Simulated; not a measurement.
# HgSe (model cell, started as NiAs type): phonon inputs changed, part 2 of 2

Aim: a phonon run on HgSe (model cell, started as NiAs type) at the usual settings, then tests of other inputs against it.

DFT PBEsol, scalar-relativistic, plane waves, PAW; PAW set soft_1.

So far, highest frequency on the path or at a solved wavevector (cm⁻¹): step 3 (the dispersion) 156.

The structure was built from a prototype and need not be the compound's stable phase.

## Step 5: Test: response accuracy low

The change under test: response accuracy low. The key sets when the response loops end. Against the base run the input also has a 2×2×2 q mesh.

This step: DFT PBEsol, scalar-relativistic, plane waves, PAW; PAW set soft_1.

The input, input.yaml:

```yaml
crystal:
  lattice:
    - [3.9637166723, 0.0, 0.0]
    - [-1.9818583362, 3.4326793316, 0.0]
    - [0.0, 0.0, 6.8417524942]
  atoms:
    - { symbol: Hg, position: [0.0, 0.0, 0.0] }
    - { symbol: Hg, position: [0.0, 0.0, 0.5] }
    - { symbol: Se, position: [0.3333333333, 0.6666666667, 0.25] }
    - { symbol: Se, position: [0.6666666667, 0.3333333333, 0.75] }
kpoints:
  mp_grid: { grid: [12, 12, 6] }
hamiltonian:
  xc: pbesol
  pseudopotentials: { kind: paw, paw: { folder: soft_1 }, xc_functional: pbe }
scf:
  occupations: { method: methfessel_paxton, width: 0.2 }
output:
  eigenvalues: true
phonons:
  method: dfpt
  qmesh: [2, 2, 2]
  temperatures: { t_max: 1000, t_step: 50 }
  qpath:
    path:
      - [[0.0, 0.0, 0.0], [0.5, 0.0, 0.0], [0.33333333, 0.33333333, 0.0], [0.0, 0.0, 0.0], [0.0, 0.0, 0.5], [0.5, 0.0, 0.5], [0.33333333, 0.33333333, 0.5], [0.0, 0.0, 0.5]]
      - [[0.5, 0.0, 0.5], [0.5, 0.0, 0.0]]
      - [[0.33333333, 0.33333333, 0.5], [0.33333333, 0.33333333, 0.0]]
    npoints: 10
  response_accuracy: low
```

The run is started by

```
$ dft run input.yaml --threads 4 --pin off --max-ram 10240MiB --backend cpu --events-out ev --progress --plain --runs-dir out
```

Numbers of over 12 decimals in the logs are rounded to 6 here.

The log of the run:

```text
Warning: phonons: the dynamical matrix that this run interpolates holds no multipole term above the dipole-dipole one, and a site of this crystal is no centre of inversion, so its interpolated transverse optical and acoustic branches and sound speeds can stay off near Gamma, and the density of states and the thermodynamics with them. What a run solves at a wave vector of phonons.qpoints, Gamma apart, where the deck admits one, is free of this, and under fd what a larger phonons.supercell samples
Engine: dft, aarch64-unknown-linux-gnu
Pseudopotentials: kind: paw
Pseudopotential: Hg, paw, valence charge 20, recommended cutoff 420 eV (normal), soft_1/Hg.paw
Pseudopotential: Se, paw, valence charge 16, recommended cutoff 420 eV (normal), soft_1/Se.paw
Functional definition: PBEsol
  exchange = pbesol_x
  correlation = pbesol_c
Crystal: 4 atoms, lattice volume = 93.090 Å³
Basis set: ecut = 420 eV, 1823 PW (Γ), exchange–correlation on 54×54×96 points (8 copies of the dense FFT grid, shifted against one another)
Bands: 44, of which v1, the nominal top of the filled ones, is band 36 counted from 1 (35 counted from 0)
Symmetry: 24 space group operations
k-points: 76 of 864
Non-local potential: Hg, projectors of the file, l = 0: 3, l = 1: 2, l = 2: 2, l = 3: 1
Non-local potential: Se, projectors of the file, l = 0: 2, l = 1: 2, l = 2: 3, l = 3: 1
PAW form: soft (Blöchl's): semilocal exchange-correlation on the pseudo side does not see the compensation charge
PAW frozen core: Hg, regenerated for the run's functional, and the local potential with it (the file was generated under x = pbe(κ = 0.804, μ = 0.219515), c = pbe(β = 0.066725))
PAW frozen core: Se, regenerated for the run's functional, and the local potential with it (the file was generated under x = pbe(κ = 0.804, μ = 0.219515), c = pbe(β = 0.066725))
PAW one-centre angular grid: Hg, 590 points (default); XC on 64 Gauss nodes
PAW one-centre angular grid: Se, 590 points (default); XC on 64 Gauss nodes
Initial density: superposition of atomic densities (chi_scale 0.1, normalization cell, long waves kept (reshape's long-wave potential 0.00 eV rms))
Initial wavefunctions: pseudopotential atomic-orbital guess
Functional: x = pbesol(κ = 0.804, μ = 0.123457), c = pbesol(β = 0.046)
SCF iter   1: F=—  HF=-38188.868853 eV  |F-HF|=—  |Δ(HF+E_count)|=         —  Δρ=3.25e-2  dr2=9.32e-1  ethr=3.10e-3  ⟨swp⟩=6.8  Hψ=11943  notcnv=0  defer=2
preconditioner: auto → LDOS  [metal: Δε(μ)=0.028 eV  Ē_g=11.435 eV  σ=0.200 eV  W_gap=0.12  n_scr=34 (ndim 8)  ℏωp=23.1 eV  f_vac=0.039  D(μ)=1.13/eV (n_scr^D=2)  β→1.0]
SCF iter   2: F=—  HF=-38188.651779 eV  |F-HF|=—  |Δ(HF+E_count)|=   2.17e-1  S|Δr|=    0.00e0  Δρ=1.73e-2  dr2=3.53e-1  ethr=1.29e-3  ⟨swp⟩=2.9  Hψ=6778  notcnv=0  defer=165
SCF iter   3: F=—  HF=-38188.519938 eV  |F-HF|=—  |Δ(HF+E_count)|=   1.32e-1  S|Δr|=    0.00e0  Δρ=2.21e-3  dr2=2.81e-3  ethr=4.90e-4  ⟨swp⟩=2.0  Hψ=6521  notcnv=0  defer=167
SCF iter   4: F=—  HF=-38188.517984 eV  |F-HF|=—  |Δ(HF+E_count)|=   1.95e-3  S|Δr|=    0.00e0  Δρ=4.44e-4  dr2=1.61e-4  ethr=3.90e-6  ⟨swp⟩=2.0  Hψ=5914  notcnv=0  defer=167
SCF iter   5: F=—  HF=-38188.517942 eV  |F-HF|=—  |Δ(HF+E_count)|=   4.23e-5  S|Δr|=    0.00e0  Δρ=7.21e-5  dr2=4.53e-6  ethr=2.24e-7  ⟨swp⟩=2.0  Hψ=5303  notcnv=0  defer=167
SCF iter   6: F=—  HF=-38188.517937 eV  |F-HF|=—  |Δ(HF+E_count)|=   4.49e-6  S|Δr|=    0.00e0  Δρ=1.47e-5  dr2=1.44e-7  ethr=6.29e-9  ⟨swp⟩=2.1  Hψ=4909  notcnv=0  defer=167
SCF iter   7: F=—  HF=-38188.517937 eV  |F-HF|=—  |Δ(HF+E_count)|=   3.99e-8  S|Δr|=    0.00e0  Δρ=2.97e-6  dr2=7.17e-9  ethr=2.00e-10  ⟨swp⟩=2.0  Hψ=5882  notcnv=0  defer=167
SCF iter   8: F=—  HF=-38188.517937 eV  |F-HF|=—  |Δ(HF+E_count)|=   2.33e-9  S|Δr|=    0.00e0  Δρ=5.65e-7  dr2=2.10e-10  ethr=9.96e-12  ⟨swp⟩=2.0  Hψ=5313  notcnv=0  defer=167
SCF iter   9: F=-38188.517937 eV  HF=-38188.517937 eV  |F-HF|=1.46e-11  |Δ(HF+E_count)|=  1.60e-10  S|Δr|=    0.00e0  Δρ=7.37e-8  dr2=2.87e-12  ethr=1.00e-12  ⟨swp⟩=11.3  Hψ=18694  notcnv=0
SCF 1 converged in 9 iterations: F = -38188.517937 eV  dr2 = 2.87e-12
[...]
eigensolver tolerance schedule: the retry pair's looser diagonalisation over-reported the residual by 2175906.59 of it (diagonalisation noise at an unbounded share of the residual, at the tolerance the schedule requests for it); recorded, not acted on — ethr = c·dr2/N_el stays at c = 1.0e-1
[...]
SCF 2 converged in 3 iterations: F = -38188.517937 eV  dr2 = 2.30e-12
[...]
phonons: the bands overlap, so this run is a metal and interpolates without the dipole-dipole term. If the crystal is really an insulator or semiconductor, its LO-TO splitting is missing
NSCF: frozen V_eff on 76 k-points
NSCF: frozen V_eff on 242 k-points
DFPT response loops at q = (0, 0, 0) (fractional): preconditioner auto → Kerker (q_TF=auto, 2.614 Å⁻¹) (partly filled bands, converged f_vac=0.041); β = 1.00, the filter's whole step (`scf.mixing.beta` (0.50) is not read by the response loops under this deck's `scf.mixing.preconditioner`; to damp them name `kerker` or `kerker_dos`, under which they read `scf.mixing.beta`, and type it under 1.00, their step now; both keys bind the ground state too); Broyden in place of MSR1
NSCF: frozen V_eff on 484 k-points
DFPT response loops at q = (0, 0, -0.5) (fractional): mixed as the last ones told, above
NSCF: frozen V_eff on 484 k-points
DFPT response loops at q = (0, -0.5, 0) (fractional): mixed as the last ones told, above
NSCF: frozen V_eff on 484 k-points
DFPT response loops at q = (0, -0.5, -0.5) (fractional): mixed as the last ones told, above
```

It took 6 min on 4 threads of Arm Neoverse V2, shared host; peak memory 2.3 GiB.

The run was cut off at the time limit after its SCF cycle had converged; no result of it is taken.

The program's message: “Warning:”

## Step 6: Summary of results

| Item | Value |
| --- | --- |
| highest optical mode at the zone centre (no LO-TO term), base | 129 cm⁻¹ |
| lowest optical zone-centre mode, base | 45.7 cm⁻¹ |

What this shows: With Raman by displacements the run was refused at the start: Raman tensors asked of finite displacements. With response accuracy low the run was stopped at its time limit after 357 s, which says nothing on the setting. The base run itself has imaginary modes: it ran to its end, but the structure is not a minimum. With no gap, or one that is small against the smearing, the frequencies hang on the k mesh and the smearing, most of all near Kohn anomalies. Spin-orbit coupling is left out, which can matter for the heavy elements here. The PAW files were made for PBE and serve the other functionals too. The starting cell was built on a prototype and not taken from a measurement, so the phase need not exist. These are harmonic frequencies at zero temperature: anharmonic shifts, linewidths and thermal expansion are left out.

[Logs are printed without paths, hosts, clocks, repeated set-up lines and the standing remarks that a program may print on its own settings, such as how far it seeks lower states.]

[Hosts, paths, dates, database ids (printed as entryN), source tags and the programs' standing remarks are cut or masked in the printed files.]
